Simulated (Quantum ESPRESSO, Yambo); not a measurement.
P (buckled honeycomb monolayer), treated twice.

The cell holds 2 atoms: 2 P. Its edges and angles: a = 3.283 Å, b = 3.283 Å, c = 14.000 Å, α = 90.0°, β = 90.0°, γ = 120.0°. Vacuum lies along c.

```xyz
2
Lattice="3.2833 0.0000 0.0000 -1.6417 2.8434 0.0000 0.0000 0.0000 14.0000" Properties=species:S:1:pos:R:3
P     0.0000    1.8956    6.3791
P     1.6417    0.9478    7.6209
```

The structure was relaxed with PBE. The runs that relaxed it are not among those shown.

The first (Yambo, G0W0 on PBE, norm-conserving files, 12×12×1 mesh, 85 bands, screening to 129.3 eV, Godby-Needs plasmon pole) moved the gap on the mesh from 1.93 eV to 3.31 eV.

Q: What gap does the second give (Yambo, G0W0 on PBE, norm-conserving files, 12×12×1 mesh, 178 bands, screening to 163.3 eV, Godby-Needs plasmon pole)?

3.34 eV, that is +0.04 eV from the first. More bands and a higher cutoff deepen the correlation part, unequally for the two edges.

In the G0W0 run levels were corrected at 3 k points alone, so a gap called «on the mesh» is the least over those, and an edge elsewhere would be missed.

Wall times in the study that this comes from, which may hold more runs than are used here (PBE, P, 2 atoms, k-mesh 12×12×1, cutoff 36 Ry), all on 4 MPI ranks of Arm Neoverse V1, shared host:

| program | run | bands | wall time |
| --- | --- | --- | --- |
| Quantum ESPRESSO's pw.x | SCF | – | 3.7 s |
| Quantum ESPRESSO's pw.x | states at fixed density | 178 | 31 s |

Each time is that of one step. Some steps read the files of earlier runs, which need not all be listed here.

[Paths, hosts, dates, memory and timing lines, banners, echoed tables and standing remarks are left out of the program output.]

[Logs are printed without paths, hosts, clocks, repeated set-up lines and the standing remarks that a program may print on its own settings, such as how far it seeks lower states.]

[Runs of the session that timed out or met a known fault of the program may be left out.]

[Hosts, paths, dates, database ids (printed as entryN), source tags and the programs' standing remarks are cut or masked in the printed files.]

[This study's Quantum ESPRESSO runs used version 7.5.]
